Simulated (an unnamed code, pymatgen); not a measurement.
**What does Ti3Mo look like in a diffractometer?**

```cif
data_sample
_cell_length_a 5.73484
_cell_length_b 5.73484
_cell_length_c 4.71135
_cell_angle_alpha 90.0000
_cell_angle_beta 90.0000
_cell_angle_gamma 120.0000
_space_group_name_H-M_alt 'P6_3/mmc'
_space_group_IT_number 194
loop_
_space_group_symop_operation_xyz
  'x,y,z'
  '-x,-y,-z'
  'x-y,x,z+1/2'
  '-x+y,-x,-z+1/2'
  '-y,x-y,z'
  'y,-x+y,-z'
  '-x,-y,z+1/2'
  'x,y,-z+1/2'
  '-x+y,-x,z'
  'x-y,x,-z'
  'y,-x+y,z+1/2'
  '-y,x-y,-z+1/2'
  '-y,-x,-z+1/2'
  'y,x,z+1/2'
  '-x,-x+y,-z'
  'x,x-y,z'
  '-x+y,y,-z+1/2'
  'x-y,-y,z+1/2'
  'y,x,-z'
  '-y,-x,z'
  'x,x-y,-z+1/2'
  '-x,-x+y,z+1/2'
  'x-y,-y,-z'
  '-x+y,y,z'
loop_
_atom_site_label
_atom_site_type_symbol
_atom_site_fract_x
_atom_site_fract_y
_atom_site_fract_z
_atom_site_occupancy
  Mo1 Mo 0.333333 0.666667 0.750000 1
  Ti1 Ti 0.16906 0.33813 0.250000 1
```

The structure is made up (other elements in a known structure type) and was relaxed with DFT (PBE) in that symmetry; it need not be stable.

Predict the lines for Co Kα1 X-rays, λ = 1.78896 Å, 5° to 90° (lines of intensity 2 or more), with no thermal factor.

```csv
2θ (°),d (Å),I,hkl
20.751,4.9665,7.8,100
30.341,3.4181,14.6,101
36.353,2.8674,6.6,110
42.225,2.4833,24.6,200
44.632,2.3557,27.8,002
48.055,2.1968,100.0,201
58.868,1.8202,3.4,112
61.719,1.7438,5.1,211
63.119,1.7090,14.2,202
77.202,1.4337,15.7,220
84.739,1.3273,18.8,203
```

The strongest lines are 201 at 48.05°, 002 at 44.63° and 200 at 42.23°. Calculated with pymatgen: kinematic powder X-ray diffraction, neutral independent atoms without anomalous dispersion, Lorentz-polarisation factor of an unpolarised beam without monochromator.

Intensity goes as |F|² × multiplicity × Lorentz-polarisation factor, with F = Σ f exp(−B s²) × Σ exp 2πi(hx + ky + lz) over the elements, s = sin θ/λ (f in electrons):

| hkl | s (Å⁻¹) | Mo: f·T × phase sum | Ti: f·T × phase sum | abs F | m | LP | I |
| --- | --- | --- | --- | --- | --- | --- | --- |
| 201 | 0.228 | 31.76 × (-1.73) | 15.19 × (-5.19) | 133.9 | 12 | 9.6 | 100.0 |
| 211 | 0.287 | 28.90 × (1.73) | 13.52 × (-1.61) | 28.3 | 24 | 5.4 | 5.1 |
| 110 | 0.174 | 34.60 × (2.00) | 16.86 × (-2.00) | 35.5 | 6 | 17.8 | 6.6 |

For 201, |F| is 87 % of what all atoms in phase would give; for 211 it is 20 %.

Predict the lines for neutrons of λ = 1.5402 Å, 5° to 70° (lines of intensity 0.5 or more), with isotropic B of 0.53 Å² (Mo) and 0.66 Å² (Ti).

| 2θ (°) | d (Å) | I | hkl |
| --- | --- | --- | --- |
| 17.840 | 4.9665 | 32.0 | 100 |
| 26.041 | 3.4181 | 100.0 | 101 |
| 31.158 | 2.8674 | 45.8 | 110 |
| 36.133 | 2.4833 | 1.1 | 200 |
| 38.163 | 2.3557 | 1.3 | 002 |
| 41.043 | 2.1968 | 4.9 | 201 |
| 42.424 | 2.1284 | 11.8 | 102 |
| 48.441 | 1.8772 | 11.3 | 210 |
| 50.059 | 1.8202 | 37.3 | 112 |
| 52.413 | 1.7438 | 49.1 | 211 |
| 53.565 | 1.7090 | 1.0 | 202 |
| 55.443 | 1.6555 | 15.5 | 300 |
| 61.901 | 1.4974 | 19.7 | 103 |
| 63.279 | 1.4681 | 14.1 | 212 |
| 64.978 | 1.4337 | 1.3 | 220 |
| 67.983 | 1.3775 | 5.1 | 310 |
| 69.300 | 1.3545 | 21.3 | 302 |

The strongest lines are 101 at 26.04°, 211 at 52.41° and 110 at 31.16°. Calculated with pymatgen: kinematic powder neutron diffraction, constant wavelength, bound coherent scattering lengths of natural elements, Lorentz factor 1/(sin² θ cos θ), nuclear scattering alone.

Intensity goes as |F|² × multiplicity × Lorentz factor, with F = Σ b exp(−B s²) × Σ exp 2πi(hx + ky + lz) over the elements, s = sin θ/λ (b in fm):

| hkl | s (Å⁻¹) | Mo: b·T × phase sum | Ti: b·T × phase sum | abs F | m | L | I |
| --- | --- | --- | --- | --- | --- | --- | --- |
| 101 | 0.146 | 6.64 × (1.73) | -3.39 × (-1.79) | 17.6 | 12 | 20.2 | 100.0 |
| 202 | 0.293 | 6.42 × (1.00) | -3.25 × (3.00) | 3.3 | 12 | 5.5 | 1.0 |
| 212 | 0.341 | 6.31 × (1.00) | -3.18 × (-1.21) | 10.2 | 24 | 4.3 | 14.1 |

For 101, |F| is 52 % of what all atoms in phase would give; for 202 it is 10 %.

Scattering powers: Mo Z = 42, b = 6.715 fm and Ti Z = 22, b = -3.438 fm. Ti scatters neutrons with a negative length.

What the underlying runs cost (Ti3Mo), all on 4 threads of AMD EPYC 7R13 (Zen 3), shared host:

| program | run | level | atoms | k-mesh | cutoff | wall time |
| --- | --- | --- | --- | --- | --- | --- |
| pymatgen | X-ray powder pattern | – | – | – | – | 4.7 s |
| pymatgen | neutron powder pattern | – | – | – | – | 4.7 s |
| unnamed code | cell relaxation | PBE | 8 | 5×5×6 | 420 eV | 34 s |

[Logs are printed without paths, hosts, clocks, repeated set-up lines and the standing remarks that a program may print on its own settings, such as how far it seeks lower states.]

[A formula made up here can match a known compound.]
